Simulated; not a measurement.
GaS/GaS (GaSe type multilayer), computed twice by G0W0.

The cell holds 8 atoms: 4 Ga and 4 S. Its edges and angles: a = 3.593 Å, b = 3.593 Å, c = 47.900 Å, α = 90.0°, β = 90.0°, γ = 120.0°. Regions: layer 1 (GaS), 4 atoms (2 Ga and 2 S); layer 2 (GaS), 4 atoms (2 Ga and 2 S). Vacuum lies along c.

```xyz
8
Lattice="3.5926 0.0000 0.0000 -1.7963 3.1113 0.0000 0.0000 0.0000 47.9000" Properties=species:S:1:pos:R:3
Ga    0.0000    2.0742   21.3095
Ga    0.0000    2.0742   18.8600
S     1.7963    1.0371   22.3972
S     1.7963    1.0371   17.7684
Ga    1.7963    1.0371   29.0400
Ga    1.7963    1.0371   26.5905
S     0.0000    2.0742   30.1316
S     0.0000    2.0742   25.5028
```

The structure was relaxed with PBE-D3(BJ). The runs that relaxed it are not among those shown.

The first (start PBE, 6×6×1 mesh, 712 empty bands, screening to 70 eV, PAW set soft_1 files; 1 × NVIDIA H100 80GB HBM3 (shared by 6 runs) with 3 threads of AMD EPYC 7R13 (Zen 3), shared host) gave, on its mesh: starting gap 2.11 eV, G0W0 gap 3.10 eV, mean of 1 + 4πα/V (set by the cell height) 2.35, 55 s.

The second changes empty bands from 712 to 284 and screening cutoff (eV) from 70.0 to 38. What does it give?

It gave: starting gap 2.11 eV, G0W0 gap 2.98 eV, mean of 1 + 4πα/V (set by the cell height) 2.37, 29 s. The G0W0 gap moves by −0.12 eV, +0.00 eV from the start and −0.12 eV from the correction. Σc changes by +0.28 eV at the valence top and +0.16 eV at the conduction bottom, and Σx − Vxc between them by +0.00 eV.

Limits: not at the basis limit; coarse mesh for a sheet; no spin-orbit coupling.

[Paths, hosts, dates, memory and timing lines, banners, echoed tables and standing remarks are left out of the program output.]

[Logs are printed without paths, hosts, clocks, repeated set-up lines and the standing remarks that a program may print on its own settings, such as how far it seeks lower states.]

[Runs of the session that timed out or met a known fault of the program may be left out.]

[Cells called generated may have been cut or substituted from an entry of the Crystallography Open Database or the Materials Project.]

[Hosts, paths, dates, database ids (printed as entryN), source tags and the programs' standing remarks are cut or masked in the printed files.]
